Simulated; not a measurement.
# Stack of Ga2Se2 under silicene, upper layer turned by 180° in a perpendicular field, part 2 of 3

Wanted: the out-of-plane response of the stack of Ga2Se2 under silicene, upper layer turned by 180°. A positive field points along +c.

Plane-wave DFT, PBE-D3(BJ), built-in PAW (the session's first sound run).

So far. Step 2 (Relaxation): The lattice constant a goes from 3.846 to 3.802 Å.

### 3. Single point, field 0

A sawtooth potential applies the field, turning back in the middle of the vacuum. With the dipole correction the typed value is the field outside the slab. The induced dipole is small, so the SCF threshold is tight.

The cell differs from the one that the last finished run ended in (c 39.938 → 26.307 Å).

input.yaml

```yaml
crystal:
  lattice:
    - [3.8021811385, 0.0, 0.0]
    - [-1.9010905693, 3.2927854558, 0.0]
    - [0.0, 0.0, 26.3073898523]
  atoms:
    - { symbol: Se, position: [0.3333333333, 0.6666666667, 0.3421091963] }
    - { symbol: Ga, position: [0.0, 0.0, 0.3864531303] }
    - { symbol: Ga, position: [0.0, 0.0, 0.479490601] }
    - { symbol: Se, position: [0.3333333333, 0.6666666667, 0.5240333748] }
    - { symbol: Si, position: [0.6666666667, 0.3333333333, 0.63689718] }
    - { symbol: Si, position: [0.0, 0.0, 0.6578908037] }
kpoints:
  mp_grid: { grid: [12, 12, 1] }
  band_path:
    path: [[0, 0, 0], [0.5, 0, 0], [0.33333333, 0.33333333, 0], [0, 0, 0]]
    npoints: 16
hamiltonian:
  xc: pbe
  dispersion: d3bj
scf:
  occupations: { method: fermi_dirac, width: 0.02585 }
  convergence: { dr2_threshold: 1.0e-10 }
efield:
  axis: 3
  dipole_correction: true
  ramp_position: 0.97
  ramp_width: 0.06
  amplitude: 0
output:
  dos: { projected: true, e_range: [-6, 5] }
  bader: true
  write_potential: true
  write_density: true
  volumetric_format: npy
  elf: true
```

Launch:

```bash
dft run input.yaml --threads 4 --pin off --max-ram 6144MiB --backend cpu --events-out ev --progress --plain --runs-dir out
```

Numbers of over 12 decimals in the logs are rounded to 6 here.

The program printed:

```text
[...]
Crystal: 6 atoms, lattice volume = 329.362 Å³
Basis set: ecut = 420 eV, 6459 PW (Γ)
Bands: 40, of which v1, the nominal top of the filled ones, is band 33 counted from 1 (32 counted from 0)
Symmetry: 6 space group operations
[...]
k-points: 19 of 144 (time reversal used)
[...]
SCF iter   1: F=—  HF=-19778.458754 eV  |F-HF|=—  |Δ(HF+E_count)|=         —  Δρ=1.74e-3  dr2=2.56e-2  ethr=1.77e-3  p=0.009 e·Å  D=5.08e-3 V/Å  ΔV_dip=-0.13 eV  dr2_dipole=4.47e-4  V_vac-E_F(+/−)=4.87/5.01 eV  ⟨swp⟩=8.6  Hψ=3437  notcnv=0  defer=1
efield: sawtooth ramp at fractional position 0.9700 (set: `efield.ramp_position`, or a place that a band, a saddle search or an elastic batch's reference lends), width 0.0600; the density the first Hamiltonian is built on has a dipole p = 0.009 e·Å; the dipole correction subtracts the counter field D = 5.08e-3 V/Å, which shifts the + side's vacuum level by -0.13 eV against the − side's; the planar-averaged density in the ramp window peaks in size at 2.8e-5 e/Å³
[...]
SCF iter   2: F=—  HF=-19778.456476 eV  |F-HF|=—  |Δ(HF+E_count)|=   2.28e-3  Δρ=8.98e-4  dr2=1.41e-2  ethr=3.89e-5  p=-0.001 e·Å  D=-3.48e-4 V/Å  ΔV_dip=0.01 eV  dr2_dipole=8.64e-4  V_vac-E_F(+/−)=4.77/4.76 eV  ⟨swp⟩=3.1  Hψ=1497  notcnv=0  defer=42
[...]
SCF iter  11: F=-19778.455098 eV  HF=-19778.455098 eV  |F-HF|=4.00e-11  |Δ(HF+E_count)|=   1.44e-9  Δρ=1.10e-7  dr2=3.01e-11  ethr=1.00e-12  p=0.002 e·Å  D=9.99e-4 V/Å  ΔV_dip=-0.03 eV  dr2_dipole=3.97e-13  V_vac-E_F(+/−)=4.78/4.81 eV  ⟨swp⟩=10.5  Hψ=2759  notcnv=0
SCF 1 converged in 11 iterations: F = -19778.455098 eV  dr2 = 3.01e-11
[...]
NSCF: frozen V_eff on 49 k-points
efield: sawtooth ramp at fractional position 0.9700 (kept from the solve that this one continues, or follows in the run), width 0.0600; the density the first Hamiltonian is built on has a dipole p = 0.002 e·Å; the dipole correction subtracts the counter field D = 9.99e-4 V/Å, which shifts the + side's vacuum level by -0.03 eV against the − side's; the planar-averaged density in the ramp window peaks in size at 1.6e-5 e/Å³
WARN: The output density's exchange-correlation potential varies sharply where the density is thin. Do not read a vacuum level from v_tot or v_xc, or from such a field of the output density. On a cell that repeats whose density bears no net charge and no dipole along the vacuum's axis use v_es (v_loc + v_h of the components); under efield.dipole_correction with no amplitude use v_es + v_field, which holds any externa [...]
SCF converged after 11 iterations
Free energy (F): -19778.455098 eV
[...]
Internal energy: -19778.454753 eV  (E = F + TS)
E sigma→0 (E₀):  -19778.454926 eV
Entropy (-TS):   -0.000345 eV (-0.058 meV/atom)
Fermi energy:    0.227124 eV
Dipole field:    D = 0.001000 V/Å  (p = 0.001820 e·Å, saw-weighted, corrected)
Work function:   Φ+ = 4.7844 eV   Φ− = 4.8107 eV
Levels:          The Fermi level and band energies are counted from a zero that moves with the ramp; work functions are not
[...]
--- Band table (eV; the first three rows and the last of 19) ---
  k-point 0: bands = [... 29 lower, -1.3027, -0.6520, -0.5804, -0.5804, 1.1279, 2.0464, 2.8363, 3.5403, ... 3 higher]
  k-point 1: bands = [... 29 lower, -1.4061, -1.1995, -0.7303, -0.5944, 1.5760, 2.4709, 3.0862, 3.3635, ... 3 higher]
  k-point 2: bands = [... 29 lower, -1.8529, -1.6643, -1.0722, -0.6289, 2.1155, 2.4165, 2.8055, 3.4714, ... 3 higher]
  k-point 18: bands = [... 29 lower, -2.8530, -2.3602, -2.1826, 0.1582, 0.2960, 1.9934, 2.5684, 3.6021, ... 3 higher]
--- Bader charges: 6 sites ---
  site symbol  charge [e]  shift [e]
     0     Se     -0.6704     0.0005
     1     Ga      0.6717     0.0005
     2     Ga      0.6585     0.0004
     3     Se     -0.6843     0.0004
     4     Si      0.0124     0.0007
     5     Si      0.0122     0.0007
  estimated error of the sums over rays = 2.8e-4 e
```

It took 27 s on 4 threads of Arm Neoverse V2, shared host; peak memory 0.87 GiB; 1.8 min of CPU time.

In the SCF lines HF is the Harris–Foulkes energy and dr2 the Hartree energy of the density residual, in eV; the loop may stop once dr2 is under the threshold and the program's other checks hold. Hψ counts applications of the Hamiltonian.

This step gave:

| Property | Result |
| --- | --- |
| energy at zero smearing | -19778.4549 eV |
| dipole along the normal | 0.001820 e·Å |
| gap along the path | 0.1378 eV |
| smallest direct gap along the path | 0.1378 eV |
| step between the vacuum levels | -0.02631 eV |
| ionisation energy, upper face | 4.853 eV |
| electron affinity, upper face | 4.715 eV |
| ionisation energy, lower face | 4.880 eV |
| gap, the smaller of path and mesh | 0.1378 eV |

Running mean over a fixed 2.8 Å (it still follows the layers) of the planar mean; the ramp of the sawtooth is left out. Electron's electrostatic potential energy less the Fermi level against z:

| z (Å) | electron's electrostatic potential energy less the Fermi level (eV) |
| --- | --- |
| 3.5 | 4.81 |
| 4.0 | 4.81 |
| 4.5 | 4.81 |
| 5.0 | 4.81 |
| 5.5 | 4.80 |
| 6.0 | 4.77 |
| 6.5 | 4.61 |
| 7.0 | 3.96 |
| 7.5 | 2.62 |
| 8.0 | 0.932 |
| 8.5 | -1.10 |
| 9.0 | -2.80 |
| 9.5 | -3.85 |
| 10.0 | -3.50 |
| 10.5 | -2.69 |
| 11.0 | -2.12 |
| 11.5 | -1.93 |
| 12.0 | -2.36 |
| 12.5 | -3.04 |
| 13.0 | -3.82 |
| 13.5 | -3.57 |
| 14.0 | -2.25 |
| 14.5 | -0.741 |
| 15.0 | -0.0972 |
| 15.5 | -1.32 |
| 16.0 | -3.51 |
| 16.5 | -5.26 |
| 17.0 | -5.78 |
| 17.5 | -5.32 |
| 18.0 | -3.42 |
| 18.5 | -0.208 |
| 19.0 | 2.72 |
| 19.5 | 4.17 |
| 20.0 | 4.62 |
| 20.5 | 4.74 |
| 21.0 | 4.77 |
| 21.5 | 4.78 |
| 22.0 | 4.78 |
| 22.5 | 4.78 |
| 23.0 | 4.78 |

The density of states has structure finer than the step of the table below, so its rows give means over 0.25 eV, whole bins alone (the curve runs from -6 to 2.05 eV). Peaks (eV: height): -4.240: 9.00, -3.240: 9.79, -2.720: 6.62, -2.550: 7.43, -1.780: 6.84, -1.230: 7.49, -0.820: 10.8.

The density of states by energy, zero at the Fermi level of the run, which the smearing sets inside the gap; means over each step:

| energy (eV) | density of states (states/eV a cell) |
| --- | --- |
| -5.75 | 1.04 |
| -5.50 | 0.903 |
| -5.25 | 0.817 |
| -5.00 | 0.812 |
| -4.75 | 1.29 |
| -4.50 | 1.66 |
| -4.25 | 5.24 |
| -4.00 | 2.52 |
| -3.75 | 2.29 |
| -3.50 | 3.03 |
| -3.25 | 6.00 |
| -3.00 | 4.26 |
| -2.75 | 4.41 |
| -2.50 | 5.25 |
| -2.25 | 5.18 |
| -2.00 | 4.13 |
| -1.75 | 3.66 |
| -1.50 | 0.845 |
| -1.25 | 3.09 |
| -1.00 | 3.35 |
| -0.75 | 2.35 |
| -0.50 | 0.529 |
| -0.25 | 0.174 |
| 0.00 | 0.0115 |
| 0.25 | 0.139 |
| 0.50 | 0.535 |
| 0.75 | 1.48 |
| 1.00 | 1.08 |
| 1.25 | 1.06 |
| 1.50 | 2.61 |
| 1.75 | 4.31 |

Projected DOS per atom over height of the atomic layer and energy from the Fermi level. Layers: Se Ga Ga Se Si Si from below.

Ten even steps from '_' (0.00 states/eV) to '@' (1.81 states/eV), each cell a mean:
```
==++**==::::
::--::....::
________....
________::--
__________..
____________
____________
________::::
::....--++**
________::::
++....------
**::--++====
@@::::##----
##::..**::..
@@--::%%----
--....==....
--..::==::..
==::--++....
......::....
____________
________....
________....
```
Columns: height of the atomic layer (Å) from 9 to 17.3 (not evenly spaced); rows upwards: energy from the Fermi level (eV) from -5.96 to 2.05.

The electronic bands at the labelled points (eV, zero at the Fermi level of the run, which the smearing sets inside the gap):

| point | band 30 | band 31 | band 32 | band 33 | band 34 | band 35 | band 36 | band 37 |
| --- | --- | --- | --- | --- | --- | --- | --- | --- |
| Γ | -1.53 | -0.88 | -0.81 | -0.81 | 0.90 | 1.82 | 2.61 | 3.31 |
| halfway | -2.20 | -2.00 | -1.67 | -1.07 | 1.65 | 1.82 | 2.18 | 3.07 |
| M | -2.72 | -2.40 | -2.24 | -0.97 | 0.51 | 1.32 | 1.42 | 1.80 |
| halfway | -3.31 | -2.54 | -2.37 | -0.68 | 0.70 | 1.82 | 2.04 | 3.28 |
| K | -3.08 | -2.59 | -2.41 | -0.07 | 0.07 | 1.77 | 2.34 | 3.37 |
| halfway | -2.78 | -2.48 | -1.81 | -1.10 | 2.30 | 2.41 | 2.46 | 3.44 |
| Γ | -1.53 | -0.88 | -0.81 | -0.81 | 0.90 | 1.82 | 2.61 | 3.31 |

ELF in the ca plane at fractional y = 0.000, with atoms of Ga and Si within 0.2 Å of it. It is the smooth field of the valence electrons, not physical close to the nuclei.

Ten even steps from '0' (0.00) to '9' (0.84), each cell a mean:
```
00001220013763001221000245434699863100000000
00012332224764222332100257887899752100000000
01345654334553334565310258999987521000000000
24677776422112246777620257888753210000000000
35788876410000246788731256665431100000000000
35788876421001246787631257776532100000000000
13567765333333335776520258999875310000000000
01134443234764323443200258999998631000000000
00012221113763111221000246655799853100000000
00001220103762010221000245325699963100000000
```
Columns run along c (16.0 Å, from fractional 0.28 to 0.88 of the cell), rows up along a (3.8 Å). Atoms in or near the plane, at fractional coordinates: Ga at (0.39, 0.00), Ga at (0.48, 0.00), Si at (0.66, 0.00).

Valence density in the ca plane at fractional y = 0.000, with atoms of Ga and Si within 0.2 Å of it. It is the smooth field of the valence electrons, not physical close to the nuclei.

Ten steps, logarithmic in the rise over the least value, from '0' (0 e/Å³) to '9' (37 e/Å³), each cell a mean:
```
00000026862113785200000001100110000000000000
00000012321111232100000001111110000000000000
00000111110000111100000000111100000000000000
00001111000000001111000000111000000000000000
00001110000000001111000000110000000000000000
00001110000000001111000000110000000000000000
00000111000000001110000000111000000000000000
00000011111001111100000001111100000000000000
00000014642112563100000001111110000000000000
00000027983114896200000001100110000000000000
```
Columns run along c (16.0 Å, from fractional 0.28 to 0.88 of the cell), rows up along a (3.8 Å). Atoms in or near the plane, at fractional coordinates: Ga at (0.39, 0.00), Ga at (0.48, 0.00), Si at (0.66, 0.00).

Electrostatic potential energy in the ca plane at fractional y = 0.000, with atoms of Ga and Si within 0.2 Å of it. With pseudopotentials it is smooth inside the atoms' cores, unlike the true potential.

Ten even steps from '0' (-23 eV) to '9' (5 eV), each cell a mean:
```
99999999999999999999850000363000058999997200
99999999999999999999873002676200378999998520
99999999999999999999887657888766788999998766
99999999999999999998778888999888877899998777
99999999999999999998777899999998777889988777
99999999999999999998777889999988777899998777
99999999999999999998887778898877778899998877
99999999999999999999875335787533578999998742
99999999999999999999861000575100168999997400
99999999999999999999840000363000048999997100
```
Columns run along c (16.0 Å, from fractional 0.06 to 0.67 of the cell; values clipped at the 3rd and 97th percentile), rows up along a (3.8 Å). Atoms in or near the plane, at fractional coordinates: Ga at (0.39, 0.00), Ga at (0.48, 0.00), Si at (0.66, 0.00).

The gap is 0.14 eV, with the valence edge 4.85 eV and the conduction edge 4.72 eV under the upper vacuum level.

### 4. Single point, field 0.1 V/Å

Changes to input.yaml since step 3:

```diff
@@ -28,6 +28,4 @@
   ramp_width: 0.06
-  amplitude: 0
+  amplitude: 0.1
 output:
-  dos: { projected: true, e_range: [-6, 5] }
-  bader: true
   write_potential: true
@@ -35,2 +33 @@
   volumetric_format: npy
-  elf: true
```

The program printed:

```text
[...]
Crystal: 6 atoms, lattice volume = 329.362 Å³
Basis set: ecut = 420 eV, 6459 PW (Γ)
Bands: 40, of which v1, the nominal top of the filled ones, is band 33 counted from 1 (32 counted from 0)
Symmetry: 6 space group operations
[...]
k-points: 19 of 144 (time reversal used)
[...]
k-point 0: bands = [... 29 lower, -1.3218, -0.6622, -0.5354, -0.5354, 1.1179, 2.0334, 2.8820, 3.5984, ... 3 higher]
  k-point 1: bands = [... 29 lower, -1.4248, -1.1565, -0.6856, -0.6015, 1.5652, 2.4584, 3.1301, 3.4008, ... 3 higher]
  k-point 2: bands = [... 29 lower, -1.8598, -1.6824, -1.0284, -0.6348, 2.1073, 2.4122, 2.8421, 3.5232, ... 3 higher]
  k-point 18: bands = [... 29 lower, -2.8645, -2.3725, -2.1966, 0.1984, 0.3445, 1.9831, 2.5566, 3.6025, ... 3 higher]
[key lines of the parts left out:]
SCF converged after 14 iterations
Free energy (F): -19778.458794 eV
Fermi energy:    0.271422 eV
Dipole field:    D = 0.039609 V/Å  (p = 0.072095 e·Å, saw-weighted, corrected)
```

Elapsed: 14 s, on 4 threads; peak memory 0.78 GiB; 55 s of CPU time.

The dipole is 0.0721 e·Å, 0.0703 e·Å from its value without field, and the gap 0.146 eV.

### 5. Atoms held, field -0.1 V/Å

Changes to input.yaml since step 4:

```diff
@@ -28,3 +28,3 @@
   ramp_width: 0.06
-  amplitude: 0.1
+  amplitude: -0.1
 output:
```

The program printed:

```text
[...]
Crystal: 6 atoms, lattice volume = 329.362 Å³
Basis set: ecut = 420 eV, 6459 PW (Γ)
Bands: 40, of which v1, the nominal top of the filled ones, is band 33 counted from 1 (32 counted from 0)
Symmetry: 6 space group operations
[...]
k-points: 19 of 144 (time reversal used)
[...]
k-point 0: bands = [... 29 lower, -1.2820, -0.6428, -0.6266, -0.6266, 1.1363, 2.0589, 2.7893, 3.4307, ... 3 higher]
  k-point 1: bands = [... 29 lower, -1.3858, -1.2438, -0.7761, -0.5878, 1.5850, 2.4827, 3.0397, 3.3115, ... 3 higher]
  k-point 2: bands = [... 29 lower, -1.8491, -1.6449, -1.1172, -0.6234, 2.1208, 2.4179, 2.7699, 3.4120, ... 3 higher]
  k-point 18: bands = [... 29 lower, -2.8435, -2.3489, -2.1682, 0.1166, 0.2464, 2.0030, 2.5793, 3.5992, ... 3 higher]
[key lines of the parts left out:]
SCF converged after 14 iterations
Free energy (F): -19778.458429 eV
Fermi energy:    0.181531 eV
Dipole field:    D = -0.037597 V/Å  (p = -0.068434 e·Å, saw-weighted, corrected)
```

It took 14 s on 4 threads; peak memory 0.78 GiB.

The dipole is -0.0684 e·Å, -0.0703 e·Å from its value without field, and the gap 0.130 eV.

### 6. Single point, field 0.2 V/Å

Changes to input.yaml since step 5:

```diff
@@ -28,3 +28,3 @@
   ramp_width: 0.06
-  amplitude: -0.1
+  amplitude: 0.2
 output:
```

The program printed:

```text
[...]
Crystal: 6 atoms, lattice volume = 329.362 Å³
Basis set: ecut = 420 eV, 6459 PW (Γ)
Bands: 40, of which v1, the nominal top of the filled ones, is band 33 counted from 1 (32 counted from 0)
Symmetry: 6 space group operations
[...]
k-points: 19 of 144 (time reversal used)
[...]
k-point 0: bands = [... 29 lower, -1.3384, -0.6734, -0.4918, -0.4918, 1.1065, 2.0201, 2.9264, 3.6343, ... 3 higher]
  k-point 1: bands = [... 29 lower, -1.4415, -1.1150, -0.6423, -0.6090, 1.5526, 2.4453, 3.1713, 3.4250, ... 3 higher]
  k-point 2: bands = [... 29 lower, -1.8602, -1.6989, -0.9857, -0.6409, 2.0963, 2.4057, 2.8789, 3.5673, ... 3 higher]
  k-point 18: bands = [... 29 lower, -2.8778, -2.3855, -2.2102, 0.2371, 0.3916, 1.9719, 2.5439, 3.6007, ... 3 higher]
[key lines of the parts left out:]
SCF converged after 15 iterations
Free energy (F): -19778.469518 eV
Fermi energy:    0.314341 eV
Dipole field:    D = 0.078228 V/Å  (p = 0.142388 e·Å, saw-weighted, corrected)
```

Elapsed: 14 s, on 4 threads; peak memory 0.78 GiB; 56 s of CPU time.

The dipole is 0.142 e·Å, 0.141 e·Å from its value without field, and the gap 0.154 eV.

### 7. Single point, field -0.2 V/Å

Changes to input.yaml since step 6:

```diff
@@ -28,3 +28,3 @@
   ramp_width: 0.06
-  amplitude: 0.2
+  amplitude: -0.2
 output:
```

The program printed:

```text
[...]
Crystal: 6 atoms, lattice volume = 329.362 Å³
Basis set: ecut = 420 eV, 6459 PW (Γ)
Bands: 40, of which v1, the nominal top of the filled ones, is band 33 counted from 1 (32 counted from 0)
Symmetry: 6 space group operations
[...]
k-points: 19 of 144 (time reversal used)
[...]
k-point 0: bands = [... 29 lower, -1.2603, -0.6739, -0.6739, -0.6346, 1.1432, 2.0709, 2.7410, 3.3042, ... 3 higher]
  k-point 1: bands = [... 29 lower, -1.3646, -1.2894, -0.8230, -0.5817, 1.5920, 2.4939, 2.9903, 3.2419, ... 3 higher]
  k-point 2: bands = [... 29 lower, -1.8480, -1.6248, -1.1631, -0.6182, 2.1230, 2.4157, 2.7359, 3.3439, ... 3 higher]
  k-point 18: bands = [... 29 lower, -2.8359, -2.3384, -2.1535, 0.0737, 0.1957, 2.0117, 2.5893, 3.5938, ... 3 higher]
[key lines of the parts left out:]
SCF converged after 14 iterations
Free energy (F): -19778.468787 eV
Fermi energy:    0.134689 eV
Dipole field:    D = -0.076211 V/Å  (p = -0.138718 e·Å, saw-weighted, corrected)
```

Wall time 14 s (4 threads); peak memory 0.78 GiB.

The dipole is -0.139 e·Å, -0.141 e·Å from its value without field, and the gap 0.122 eV.

### 8. Single point, field 0.35 V/Å

Changes to input.yaml since step 7:

```diff
@@ -28,4 +28,6 @@
   ramp_width: 0.06
-  amplitude: -0.2
+  amplitude: 0.35
 output:
+  dos: { projected: true, e_range: [-6, 5] }
+  bader: true
   write_potential: true
@@ -33 +35,2 @@
   volumetric_format: npy
+  elf: true
```

The program printed:

```text
[...]
Crystal: 6 atoms, lattice volume = 329.362 Å³
Basis set: ecut = 420 eV, 6459 PW (Γ)
Bands: 40, of which v1, the nominal top of the filled ones, is band 33 counted from 1 (32 counted from 0)
Symmetry: 6 space group operations
[...]
k-points: 19 of 144 (time reversal used)
[...]
k-point 18: bands = [... 29 lower, -2.9012, -2.4066, -2.2297, 0.2923, 0.4597, 1.9539, 2.5234, 3.5939, ... 3 higher]
--- Bader charges: 6 sites ---
  site symbol  charge [e]  shift [e]
     0     Se     -0.6919     0.0005
     1     Ga      0.6671     0.0005
     2     Ga      0.6614     0.0004
     3     Se     -0.6747     0.0004
     4     Si      0.0232     0.0033
     5     Si      0.0149     0.0033
  estimated error of the sums over rays = 3.7e-4 e
[key lines of the parts left out:]
SCF converged after 15 iterations
Free energy (F): -19778.498792 eV
Fermi energy:    0.376000 eV
Dipole field:    D = 0.136233 V/Å  (p = 0.247967 e·Å, saw-weighted, corrected)
```

Wall time 29 s (4 threads); peak memory 0.86 GiB; 1.9 min of CPU time.

The dipole is 0.248 e·Å, 0.246 e·Å from its value without field, and the gap 0.167 eV.

[end of part 2 of 3]

[Logs are printed without paths, hosts, clocks, repeated set-up lines and the standing remarks that a program may print on its own settings, such as how far it seeks lower states.]

[Hosts, paths, dates, database ids (printed as entryN), source tags and the programs' standing remarks are cut or masked in the printed files.]

[Maps of the electrostatic potential energy from the program leave out the sawtooth potential of an applied field or a dipole correction, so their vacuum need not be flat; planar profiles and work functions include it.]
